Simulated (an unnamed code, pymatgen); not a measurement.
## Diffraction from SrMnSiH with H on site 4 exchanged with Si on site 3

```cif
data_sample
_cell_length_a 4.22703
_cell_length_b 4.22703
_cell_length_c 4.83274
_cell_angle_alpha 90.0000
_cell_angle_beta 90.0000
_cell_angle_gamma 120.0000
_space_group_name_H-M_alt 'P3m1'
_space_group_IT_number 156
loop_
_space_group_symop_operation_xyz
  'x,y,z'
  '-y,x-y,z'
  '-x+y,-x,z'
  '-y,-x,z'
  '-x+y,y,z'
  'x,x-y,z'
loop_
_atom_site_label
_atom_site_type_symbol
_atom_site_fract_x
_atom_site_fract_y
_atom_site_fract_z
_atom_site_occupancy
  Sr1 Sr 0.000000 0.000000 0.99806 1
  Mn1 Mn 0.666667 0.333333 0.47449 1
  Si1 Si 0.333333 0.666667 0.52475 1
  H1 H 0.666667 0.333333 0.12329 1
```

A made-up structure: cell and coordinates come from a PBE relaxation of a made-up starting structure.

The pattern is calculated, not measured: kinematic powder X-ray diffraction, neutral independent atoms without anomalous dispersion, Lorentz-polarisation factor of an unpolarised beam without monochromator (pymatgen; no thermal factor). In this Laue class inequivalent planes fall at the same angle; a line is named by one strong member, which may differ between radiations.

Radiation: Cu Kα1 X-rays, λ = 1.54056 Å; lines of intensity 0.1 or more. Sites are counted in the order of the table. The series: H on site 4 exchanged with Si on site 3. At x = 0.5 the mixed sites hold 0.5 Si, 0.5 H (multiplicity 1); 0.5 H, 0.5 Si (multiplicity 1), and the other members scale with x.

Line positions don't change along the series; relative intensities do.

```csv
2θ (°),hkl,x = 0,0.02,0.15,0.5
18.34,001,<0.1,0.1,0.6,3.9
24.29,100,13.1,13.4,15.9,26.0
30.61,101,100.0,100.0,100.0,100.0
37.18,002,15.9,15.9,15.9,15.8
42.75,110,33.7,33.9,35.2,39.1
44.91,012,6.5,6.5,7.1,9.5
46.88,111,0.1,0.1,0.5,2.3
49.77,200,2.0,2.0,2.3,3.7
53.49,201,19.7,19.7,19.7,19.7
```

Among lines that reach an intensity of 2 and stay in both lists, at x = 0.5 111 rises most in proportion (0.1 to 2.3). Each list is scaled to its own strongest line, so a change of that line moves all others; ratios of lines are what counts.

The contrast between H and Si is 13 electrons for X-rays and 7.89 fm for neutrons (-3.739 and 4.1491 fm).

Q: Read x from I(111) = 1.60, I(002) = 15.84.

The ratio I(111)/I(002) runs 0.008 at 0, 0.009 at 0.02, 0.028 at 0.15, 0.145 at 0.5. The sample's 0.101 interpolates to 0.423 on a logarithmic scale of the ratio; the value used was 0.4.

The same ends with neutrons of λ = 1.5402 Å (no thermal factor), 2θ from 10° to 60°, the lines of either list (24 at most); a dash means under 0.1:

| 2θ (°) | hkl | x = 0 | 0.5 |
| --- | --- | --- | --- |
| 18.34 | 001 | 10.1 | 76.2 |
| 24.29 | 100 | 100.0 | 100.0 |
| 30.60 | 011 | 73.9 | 59.2 |
| 37.17 | 002 | 4.8 | 2.6 |
| 42.74 | 110 | 2.7 | 5.6 |
| 44.90 | 012 | 36.8 | 65.9 |
| 46.87 | 111 | 10.5 | 79.0 |
| 49.76 | 200 | 26.9 | 26.9 |
| 53.48 | 201 | 27.4 | 22.0 |
| 57.12 | 003 | 5.2 | 8.7 |
| 57.91 | 112 | 13.4 | 7.5 |

Measured cost of this study's runs, whether or not they are used above (SrMnSiH), all on 4 threads of Intel Xeon Platinum 8581C at 2.10GHz (Emerald Rapids), shared host:

| program | run | level | atoms | k-mesh | cutoff | runs | wall time |
| --- | --- | --- | --- | --- | --- | --- | --- |
| pymatgen | X-ray powder pattern | – | – | – | – | 5 | 1 to 1.2 s each |
| pymatgen | neutron powder pattern | – | – | – | – | 2 | 1.1 s each |
| unnamed code | cell relaxation | PBE, spin-polarised | 4 | 8×8×6 | 420 eV | 1 | 24 s |

[Logs are printed without paths, hosts, clocks, repeated set-up lines and the standing remarks that a program may print on its own settings, such as how far it seeks lower states.]

[A formula made up here can match a known compound.]
